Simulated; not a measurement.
# Slab bands of Cu(111)-(√3×√3)R30°-Sn surface alloy

Aim: the slab bands of Cu(111)-(√3×√3)R30°-Sn surface alloy, with their weight on the outer layers.

Calculated with an electronic-structure code; plane-wave DFT, PBE, built-in PAW, in the first sound run; inputs show where later runs differ.

## Step 1: Starting point

The cell holds 15 atoms: 14 Cu and 1 Sn. Its edges and angles: a = 4.421 Å, b = 4.421 Å, c = 26.937 Å, α = 90.0°, β = 90.0°, γ = 60.0°. Vacuum lies along c.

## Step 2: Relaxation

The structure is relaxed first, because levels and dipoles at a surface follow the positions of the outer atoms.

input.yaml reads:

```yaml
crystal:
  lattice:
    - [4.4213289857, 0.0, 0.0]
    - [2.2106644929, 3.8289832201, 0.0]
    - [0.0, 0.0, 26.9369378871]
  atoms:
    - { symbol: Cu, position: [0.0, 0.33333333, 0.3341137006] }
    - { symbol: Cu, position: [0.33333333, 0.66666667, 0.3341137006] }
    - { symbol: Cu, position: [0.66666667, 0.0, 0.3341137006] }
    - { symbol: Cu, position: [0.0, 0.0, 0.4114882886] }
    - { symbol: Cu, position: [0.33333333, 0.33333333, 0.4114882886] }
    - { symbol: Cu, position: [0.66666667, 0.66666667, 0.4114882886] }
    - { symbol: Cu, position: [0.0, 0.66666667, 0.4888628766] }
    - { symbol: Cu, position: [0.33333333, 0.0, 0.4888628766] }
    - { symbol: Cu, position: [0.66666667, 0.33333333, 0.4888628766] }
    - { symbol: Cu, position: [0.0, 0.33333333, 0.5662374647] }
    - { symbol: Cu, position: [0.33333333, 0.66666667, 0.5662374647] }
    - { symbol: Cu, position: [0.66666667, 0.0, 0.5662374647] }
    - { symbol: Cu, position: [0.0, 0.0, 0.6436120527] }
    - { symbol: Cu, position: [0.33333333, 0.33333333, 0.6436120527] }
    - { symbol: Sn, position: [0.66666667, 0.66666667, 0.6658862994] }
kpoints:
  mp_grid: { grid: [12, 12, 1] }
hamiltonian:
  xc: pbe
scf:
  occupations: { method: fermi_dirac, width: 0.1 }
  convergence: { dr2_threshold: 1.0e-08 }
efield:
  axis: 3
  dipole_correction: true
  ramp_position: 0.97
  ramp_width: 0.06
relax:
  f_tol: 0.01
  max_steps: 60
  constraints: [{ sites: [0, 1, 2, 3, 4, 5] }]
output:
  write_potential: true
  write_density: true
  volumetric_format: npy
```

Run with:

```sh
dft run input.yaml --threads 4 --pin off --max-ram 12288MiB --backend cpu --events-out ev --progress --plain --runs-dir out
```

Numbers of over 12 decimals in the logs are rounded to 6 here.

The program printed:

```text
Engine: dft, aarch64-unknown-linux-gnu
Pseudopotentials: kind: paw
Pseudopotential: Cu, paw, valence charge 19, recommended cutoff 420 eV (normal), Cu.paw
Pseudopotential: Sn, paw, valence charge 14, recommended cutoff 420 eV (normal), Sn.paw
Functional definition: PBE
  parameter kappa = 0.804
  parameter beta = 0.066725
  exchange = pbe_x(kappa = kappa, mu = beta*pi^2/3)
  correlation = pbe_c(beta = beta)
Crystal: 15 atoms, lattice volume = 456.021 Å³
Basis set: ecut = 420 eV, 8965 PW (Γ), exchange–correlation on 60×60×384 points (8 copies of the dense FFT grid, shifted against one another)
Bands: 168, of which v1, the nominal top of the filled ones, is band 140 counted from 1 (139 counted from 0)
Symmetry: 6 space group operations
Space group: P31m (ITA 157), of the structure as read, at distance tolerance 7.7e-5 Å
k-points: 19 of 144 (time reversal used)
Non-local potential: Cu, projectors of the file, l = 0: 3, l = 1: 2, l = 2: 3, l = 3: 1
Non-local potential: Sn, projectors of the file, l = 0: 2, l = 1: 2, l = 2: 2, l = 3: 2
PAW form: soft (Blöchl's): semilocal exchange-correlation on the pseudo side does not see the compensation charge
PAW one-centre angular grid: Cu, 590 points (default); XC on 64 Gauss nodes
PAW one-centre angular grid: Sn, 590 points (default); XC on 64 Gauss nodes
Initial density: superposition of atomic densities (neutral atoms: chi_scale 0, normalization atom), corrected by the library's trained network
Initial wavefunctions: pseudopotential atomic-orbital guess
Functional: x = pbe(κ = 0.804, μ = 0.219515), c = pbe(β = 0.066725)
SCF iter   1: F=—  HF=-98774.710954 eV  |F-HF|=—  |Δ(HF+E_count)|=         —  Δρ=1.61e-3  dr2=6.84e-2  ethr=1.77e-3  p=0.046 e·Å  D=1.84e-2 V/Å  ΔV_dip=-0.50 eV  dr2_dipole=1.79e-2  V_vac-E_F(+/−)=4.23/4.72 eV  ⟨swp⟩=7.2  Hψ=13013  notcnv=0  defer=228
efield: sawtooth ramp at fractional position 0.9700 (set: `efield.ramp_position`, or a place that a band, a saddle search or an elastic batch's reference lends), width 0.0600; the density the first Hamiltonian is built on has a dipole p = 0.046 e·Å; the dipole correction subtracts the counter field D = 1.84e-2 V/Å, which shifts the + side's vacuum level by -0.50 eV against the − side's; the planar-averaged density in the ramp window peaks in size at 2.9e-5 e/Å³
preconditioner: auto → LDOS  [metal: Δε(μ)=0.022 eV  Ē_g=9.427 eV  σ=0.100 eV  W_gap=0.06  n_scr=122 (ndim 8)  ℏωp=22.5 eV  f_vac=0.562  D(μ)=5.14/eV (n_scr^D=12)  β→1.0]
SCF iter   2: F=—  HF=-98774.733136 eV  |F-HF|=—  |Δ(HF+E_count)|=   2.22e-2  Δρ=2.93e-3  dr2=3.21e-2  ethr=2.44e-5  p=0.057 e·Å  D=2.27e-2 V/Å  ΔV_dip=-0.61 eV  dr2_dipole=3.98e-4  V_vac-E_F(+/−)=4.22/4.83 eV  ⟨swp⟩=2.5  Hψ=6789  notcnv=0  defer=288
SCF iter   3: F=—  HF=-98774.727505 eV  |F-HF|=—  |Δ(HF+E_count)|=   5.63e-3  Δρ=9.11e-4  dr2=2.81e-3  ethr=1.15e-5  p=0.055 e·Å  D=2.19e-2 V/Å  ΔV_dip=-0.59 eV  dr2_dipole=2.59e-5  V_vac-E_F(+/−)=4.22/4.81 eV  ⟨swp⟩=2.0  Hψ=4419  notcnv=0  defer=288
SCF iter   4: F=—  HF=-98774.727177 eV  |F-HF|=—  |Δ(HF+E_count)|=   3.28e-4  Δρ=4.77e-4  dr2=1.16e-3  ethr=1.00e-6  p=0.056 e·Å  D=2.23e-2 V/Å  ΔV_dip=-0.60 eV  dr2_dipole=2.57e-4  V_vac-E_F(+/−)=4.21/4.81 eV  ⟨swp⟩=3.0  Hψ=5423  notcnv=0  defer=288
SCF iter   5: F=—  HF=-98774.727184 eV  |F-HF|=—  |Δ(HF+E_count)|=   7.03e-6  Δρ=2.58e-4  dr2=3.36e-4  ethr=4.14e-7  p=0.057 e·Å  D=2.26e-2 V/Å  ΔV_dip=-0.61 eV  dr2_dipole=9.99e-5  V_vac-E_F(+/−)=4.21/4.82 eV  ⟨swp⟩=2.0  Hψ=4170  notcnv=0  defer=288
SCF iter   6: F=—  HF=-98774.727184 eV  |F-HF|=—  |Δ(HF+E_count)|=   1.55e-7  Δρ=6.92e-5  dr2=3.47e-5  ethr=1.20e-7  p=0.058 e·Å  D=2.28e-2 V/Å  ΔV_dip=-0.61 eV  dr2_dipole=1.30e-5  V_vac-E_F(+/−)=4.21/4.82 eV  ⟨swp⟩=2.0  Hψ=4351  notcnv=0  defer=288
SCF iter   7: F=—  HF=-98774.727177 eV  |F-HF|=—  |Δ(HF+E_count)|=   7.35e-6  Δρ=2.73e-5  dr2=9.16e-6  ethr=1.24e-8  p=0.058 e·Å  D=2.29e-2 V/Å  ΔV_dip=-0.62 eV  dr2_dipole=3.60e-6  V_vac-E_F(+/−)=4.21/4.82 eV  ⟨swp⟩=2.1  Hψ=4384  notcnv=0  defer=288
SCF iter   8: F=—  HF=-98774.727831 eV  |F-HF|=—  |Δ(HF+E_count)|=   6.54e-4  Δρ=2.74e-5  dr2=2.96e-6  ethr=3.27e-9  p=0.058 e·Å  D=2.30e-2 V/Å  ΔV_dip=-0.62 eV  dr2_dipole=5.07e-7  V_vac-E_F(+/−)=4.21/4.83 eV  ⟨swp⟩=2.0  Hψ=4631  notcnv=0  defer=283
SCF iter   9: F=—  HF=-98774.727830 eV  |F-HF|=—  |Δ(HF+E_count)|=   3.67e-7  Δρ=1.04e-5  dr2=3.62e-7  ethr=1.06e-9  p=0.058 e·Å  D=2.30e-2 V/Å  ΔV_dip=-0.62 eV  dr2_dipole=3.21e-9  V_vac-E_F(+/−)=4.21/4.83 eV  ⟨swp⟩=2.0  Hψ=4345  notcnv=0  defer=283
SCF iter  10: F=—  HF=-98774.727831 eV  |F-HF|=—  |Δ(HF+E_count)|=   2.23e-7  Δρ=3.19e-6  dr2=3.67e-8  ethr=1.29e-10  p=0.058 e·Å  D=2.30e-2 V/Å  ΔV_dip=-0.62 eV  dr2_dipole=6.95e-10  V_vac-E_F(+/−)=4.21/4.83 eV  ⟨swp⟩=3.0  Hψ=4697  notcnv=0  defer=283
SCF iter  11: F=—  HF=-98774.727831 eV  |F-HF|=—  |Δ(HF+E_count)|=   2.10e-7  Δρ=1.62e-6  dr2=1.38e-8  ethr=3.57e-12  p=0.058 e·Å  D=2.30e-2 V/Å  ΔV_dip=-0.62 eV  dr2_dipole=2.32e-10  V_vac-E_F(+/−)=4.21/4.83 eV  ⟨swp⟩=9.5  Hψ=21854  notcnv=0
SCF iter  12: F=-98774.727831 eV  HF=-98774.727831 eV  |F-HF|=4.91e-8  |Δ(HF+E_count)|=   1.18e-7  Δρ=7.49e-7  dr2=3.48e-9  ethr=3.57e-12  p=0.058 e·Å  D=2.30e-2 V/Å  ΔV_dip=-0.62 eV  dr2_dipole=1.66e-10  V_vac-E_F(+/−)=4.21/4.83 eV  ⟨swp⟩=8.5  Hψ=19419  notcnv=0
SCF 1 converged in 12 iterations: F = -98774.727831 eV  dr2 = 3.48e-9
  greatest PAW one-centre occupation: 1.000 electrons in one spin orbital (limit 2), on the Cu atom at site 2 (counted from 0), in its partial waves of l = 0
relax step   1: F+E_penalty+E_count = -98774.72783090 eV  Δ(F+E_penalty+E_count) = +0.000e0 eV  max|allowed force component| = 1.201e-1 eV/Å  Δτ_max = 0.0000 Å  (12 SCF iters, accepted)
Initial density: handed on by an earlier stage of this run
Initial wavefunctions: those handed on with the density
iter 1 solved again at ethr=2.43e-6 eV; its pass at ethr=3.10e-3 eV (dr2=6.81e-3 eV) is discarded
SCF iter   1: F=—  HF=-98774.736062 eV  |F-HF|=—  |Δ(HF+E_count)|=         —  Δρ=1.57e-3  dr2=6.05e-3  ethr=2.43e-6  p=0.058 e·Å  D=2.30e-2 V/Å  ΔV_dip=-0.62 eV  dr2_dipole=5.66e-5  V_vac-E_F(+/−)=4.21/4.83 eV  ⟨swp⟩=3.0  Hψ=11726  notcnv=0  defer=304
[...]
SCF iter   9: F=—  HF=-98774.736052 eV  |F-HF|=—  |Δ(HF+E_count)|=   2.73e-7  Δρ=4.14e-6  dr2=5.07e-8  ethr=7.72e-11  p=0.061 e·Å  D=2.41e-2 V/Å  ΔV_dip=-0.65 eV  dr2_dipole=4.69e-10  V_vac-E_F(+/−)=4.18/4.83 eV  ⟨swp⟩=2.0  Hψ=4415  notcnv=0  defer=304
SCF iter  10: F=-98774.736052 eV  HF=-98774.736052 eV  |F-HF|=4.45e-8  |Δ(HF+E_count)|=   6.58e-9  Δρ=8.96e-7  dr2=2.73e-9  ethr=3.57e-12  p=0.061 e·Å  D=2.41e-2 V/Å  ΔV_dip=-0.65 eV  dr2_dipole=2.17e-12  V_vac-E_F(+/−)=4.18/4.83 eV  ⟨swp⟩=8.1  Hψ=22210  notcnv=0
SCF 3 converged in 10 iterations: F = -98774.736052 eV  dr2 = 2.73e-9
relax step   3: F+E_penalty+E_count = -98774.73605182 eV  Δ(F+E_penalty+E_count) = -1.983e-3 eV  max|allowed force component| = 1.442e-2 eV/Å  Δτ_max = 0.0422 Å  (10 SCF iters, accepted)
SCF iter   1: F=—  HF=-98774.735523 eV  |F-HF|=—  |Δ(HF+E_count)|=         —  Δρ=1.45e-4  dr2=4.28e-5  ethr=1.24e-7  p=0.061 e·Å  D=2.41e-2 V/Å  ΔV_dip=-0.65 eV  dr2_dipole=1.70e-6  V_vac-E_F(+/−)=4.18/4.83 eV  ⟨swp⟩=3.5  Hψ=6817  notcnv=0  defer=305
efield: sawtooth ramp at fractional position 0.9700 (set: `efield.ramp_position`, or a place that a band, a saddle search or an elastic batch's reference lends), width 0.0600; the density the first Hamiltonian is built on has a dipole p = 0.061 e·Å; the dipole correction subtracts the counter field D = 2.41e-2 V/Å, which shifts the + side's vacuum level by -0.65 eV against the − side's; the planar-averaged density in the ramp window peaks in size at 2.7e-5 e/Å³
preconditioner: auto → LDOS  [metal: Δε(μ)=0.025 eV  Ē_g=9.441 eV  σ=0.100 eV  W_gap=0.06  n_scr=122 (ndim 8)  ℏωp=22.5 eV  f_vac=0.559  D(μ)=5.10/eV (n_scr^D=12)  β→1.0]
SCF iter   2: F=—  HF=-98774.735482 eV  |F-HF|=—  |Δ(HF+E_count)|=   4.16e-5  Δρ=3.62e-5  dr2=9.44e-6  ethr=1.53e-8  p=0.061 e·Å  D=2.41e-2 V/Å  ΔV_dip=-0.65 eV  dr2_dipole=6.69e-9  V_vac-E_F(+/−)=4.18/4.83 eV  ⟨swp⟩=2.0  Hψ=6113  notcnv=0  defer=305
SCF iter   3: F=—  HF=-98774.736105 eV  |F-HF|=—  |Δ(HF+E_count)|=   6.23e-4  Δρ=2.54e-5  dr2=2.47e-6  ethr=3.37e-9  p=0.061 e·Å  D=2.41e-2 V/Å  ΔV_dip=-0.65 eV  dr2_dipole=8.40e-9  V_vac-E_F(+/−)=4.18/4.83 eV  ⟨swp⟩=3.4  Hψ=6205  notcnv=0  defer=305
SCF iter   4: F=—  HF=-98774.736105 eV  |F-HF|=—  |Δ(HF+E_count)|=   2.90e-8  Δρ=1.91e-5  dr2=1.03e-6  ethr=8.81e-10  p=0.061 e·Å  D=2.41e-2 V/Å  ΔV_dip=-0.65 eV  dr2_dipole=3.75e-9  V_vac-E_F(+/−)=4.18/4.83 eV  ⟨swp⟩=2.3  Hψ=4970  notcnv=0  defer=305
SCF iter   5: F=—  HF=-98774.736105 eV  |F-HF|=—  |Δ(HF+E_count)|=   1.29e-7  Δρ=3.73e-6  dr2=4.17e-8  ethr=3.69e-10  p=0.061 e·Å  D=2.41e-2 V/Å  ΔV_dip=-0.65 eV  dr2_dipole=3.54e-11  V_vac-E_F(+/−)=4.18/4.83 eV  ⟨swp⟩=2.0  Hψ=4211  notcnv=0  defer=305
SCF iter   6: F=-98774.736105 eV  HF=-98774.736105 eV  |F-HF|=7.32e-9  |Δ(HF+E_count)|=   4.57e-8  Δρ=1.81e-6  dr2=9.37e-9  ethr=3.57e-12  p=0.061 e·Å  D=2.41e-2 V/Å  ΔV_dip=-0.65 eV  dr2_dipole=1.34e-10  V_vac-E_F(+/−)=4.18/4.83 eV  ⟨swp⟩=9.7  Hψ=22225  notcnv=0
SCF 4 converged in 6 iterations: F = -98774.736105 eV  dr2 = 9.37e-9
relax step   4: F+E_penalty+E_count = -98774.73610496 eV  Δ(F+E_penalty+E_count) = -5.314e-5 eV  max|allowed force component| = 7.172e-4 eV/Å  Δτ_max = 0.0021 Å  (6 SCF iters, accepted)
NSCF: frozen V_eff on 19 k-points
the band table was solved once a step of the walk had ended and its energy, with any forces and stress, was formed, with the checks that follow a solve (15454 applications of the Hamiltonian). They found nothing against the state; the energy, forces and stress were not computed again (output.eigenvalues in the input reference)
WARN: The output density's exchange-correlation potential varies sharply where the density is thin. Do not read a vacuum level from v_tot or v_xc, or from such a field of the output density. On a cell that repeats whose density bears no net charge and no dipole along the vacuum's axis use v_es (v_loc + v_h of the components); under efield.dipole_correction with no amplitude use v_es + v_field, which holds any externa [...]
SCF converged after 6 iterations
Free energy (F): -98774.736105 eV
Harris-Foulkes:  -98774.736105 eV  (|F-HF|=7.32e-9)
Internal energy: -98774.569843 eV  (E = F + TS)
E sigma→0 (E₀):  -98774.652974 eV
Entropy (-TS):   -0.166262 eV (-11.084 meV/atom)
Fermi energy:    4.134223 eV
Dipole field:    D = 0.024114 V/Å  (p = 0.060771 e·Å, saw-weighted, corrected)
Work function:   Φ+ = 4.1796 eV   Φ− = 4.8292 eV
Levels:          The Fermi level and band energies are counted from a zero that moves with the ramp; work functions are not
--- Per-component energies (eV) ---
  E_band       = -8554.279519
  E_kinetic    = 4384.514497
  E_local      = -768313.394570  (includes V_loc(G=0)·N_el)
  E_nonlocal   = 5435.665424
  E_hartree    = 379172.850600
  E_xc         = -1631.736411
  E_vxc        = -1707.775109  (∫ρ·V_xc dr)
  E_paw        = -27427.634350  (= ΣΔE_a)
  E_vpaw       = -6701.241848  (= ΣTr[D̂ρ^β])
  E_aug_tail   = 0.003927  (compensation charges beyond the density's cutoff)
  E_efield     = 0.000733  (sawtooth field / dipole correction)
  E_vefield    = 2.204251  (∫n·V_field dr)
  E_ewald      = 309605.160307
  E_smearing   = -0.166262  (= −TS)
  E_closure    = -0.000000  (closes the sum)
  Σ components = -98774.736105   (vs F -98774.736105, Δ=0.00e0)
--- Forces (eV/Å), atoms counted from 1 ---
  atom   1  Cu     0.00695482    -0.01204611    -0.00783362
  atom   2  Cu    -0.01390965     0.00000000    -0.00783362
  atom   3  Cu     0.00695482     0.01204611    -0.00783362
  atom   4  Cu    -0.00000000     0.00000000    -0.00779083
  atom   5  Cu    -0.00000000    -0.00000000    -0.00779083
  atom   6  Cu     0.00000000    -0.00000000     0.04009146
  atom   7  Cu    -0.00014521     0.00000000    -0.00015266
  atom   8  Cu     0.00007260    -0.00012575    -0.00015266
  atom   9  Cu     0.00007260     0.00012575    -0.00015266
  atom  10  Cu     0.00035862    -0.00062115    -0.00052010
  atom  11  Cu    -0.00071725     0.00000000    -0.00052010
  atom  12  Cu     0.00035862     0.00062115    -0.00052010
  atom  13  Cu     0.00000000     0.00000000     0.00036052
  atom  14  Cu    -0.00000000    -0.00000000     0.00036052
  atom  15  Sn     0.00000000    -0.00000000     0.00030030
  max |Σ_I F_I| component: 1.20e-5 eV/Å
--- Band table (eV; the first three rows and the last of 19) ---
  k-point 0: bands = [... 136 lower, 3.4914, 6.3444, 6.3825, 6.3825, 6.7843, 7.0240, 7.0240, 7.4929, ... 24 higher]
  k-point 1: bands = [... 136 lower, 3.6979, 5.2588, 5.7744, 6.2540, 6.3516, 6.6353, 6.8442, 7.0894, ... 24 higher]
  k-point 2: bands = [... 136 lower, 4.0775, 4.1699, 4.9982, 5.0251, 5.7638, 5.8681, 6.1574, 6.6691, ... 24 higher]
  k-point 18: bands = [... 136 lower, 2.5682, 2.5789, 2.6234, 2.6234, 3.6100, 3.9142, 3.9142, 5.0393, ... 24 higher]
--- Relaxed structure (4 steps of the walk, 4 accepted, 0 SCFs on fresh bases) ---
  F+E_penalty+E_count = -98774.73610496 eV   max|allowed force component| = 7.172e-4 eV/Å
  atoms:
    - { symbol: Cu, position: [1.6666666935449825e-9, 0.333333, 0.3341137006] }
    - { symbol: Cu, position: [0.333333, 0.666667, 0.3341137006] }
    - { symbol: Cu, position: [0.666667, 1.6666666738076843e-9, 0.3341137006] }
    - { symbol: Cu, position: [0.0, 0.0, 0.4114882886] }
    - { symbol: Cu, position: [0.333333, 0.333333, 0.4114882886] }
    - { symbol: Cu, position: [0.666667, 0.666667, 0.4114882886] }
    - { symbol: Cu, position: [0.000639237, 0.666667, 0.489350] }
    - { symbol: Cu, position: [0.332694, 0.000639237, 0.489350] }
    - { symbol: Cu, position: [0.666667, 0.332694, 0.489350] }
    - { symbol: Cu, position: [-0.00205507, 0.335388, 0.567244] }
    - { symbol: Cu, position: [0.335388, 0.666667, 0.567244] }
    - { symbol: Cu, position: [0.666667, -0.00205507, 0.567244] }
    - { symbol: Cu, position: [5.951682371377212e-19, 1.8621397181348508e-19, 0.645043] }
    - { symbol: Cu, position: [0.333333, 0.333333, 0.645043] }
    - { symbol: Sn, position: [0.666667, 0.666667, 0.669428] }
```

The job ended after 3 min (4 threads of Arm Neoverse V2, shared host; peak memory 2.3 GiB).

Relaxation path:

```tsv
step	energy less that of the first step (eV)	largest force component (eV/Å)
1	0.0000	0.1201
2	-0.0062	0.0573
3	-0.0082	0.0144
4	-0.0083	0.0007
```

The run keeps the 6 symmetry operations that it works with, so distortions that break them were not tested.

The atoms that moved most (Å):

```tsv
atom	dx	dy	dz	length
Sn15	0.000	0.000	0.095	0.095
Cu14	0.000	0.000	0.039	0.039
Cu13	0.000	0.000	0.039	0.039
Cu12	-0.005	-0.008	0.027	0.029
Cu10	-0.005	0.008	0.027	0.029
Cu11	0.009	0.000	0.027	0.029
Cu7	0.003	0.000	0.013	0.013
Cu9	-0.001	-0.002	0.013	0.013
```

This step gave:

```yaml
energy_at_zero_smearing: -98774.6530 eV
work_function_upper_face: 4.180 eV
work_function_lower_face: 4.829 eV
dipole_along_the_normal: 0.06077 e·Å
step_between_the_vacuum_levels: -0.6496 eV
```

The relaxation took 4 steps and lowered the energy by 0.0083 eV; the largest force on the free atoms ends at 7.2e-4 eV/Å.

The work function of the upper face is 4.18 eV.

(Continued in part 2 of 3.)

[Logs are printed without paths, hosts, clocks, repeated set-up lines and the standing remarks that a program may print on its own settings, such as how far it seeks lower states.]

[Hosts, paths, dates, database ids (printed as entryN), source tags and the programs' standing remarks are cut or masked in the printed files.]

[Maps of the electrostatic potential energy from the program leave out the sawtooth potential of an applied field or a dipole correction, so their vacuum need not be flat; planar profiles and work functions include it.]
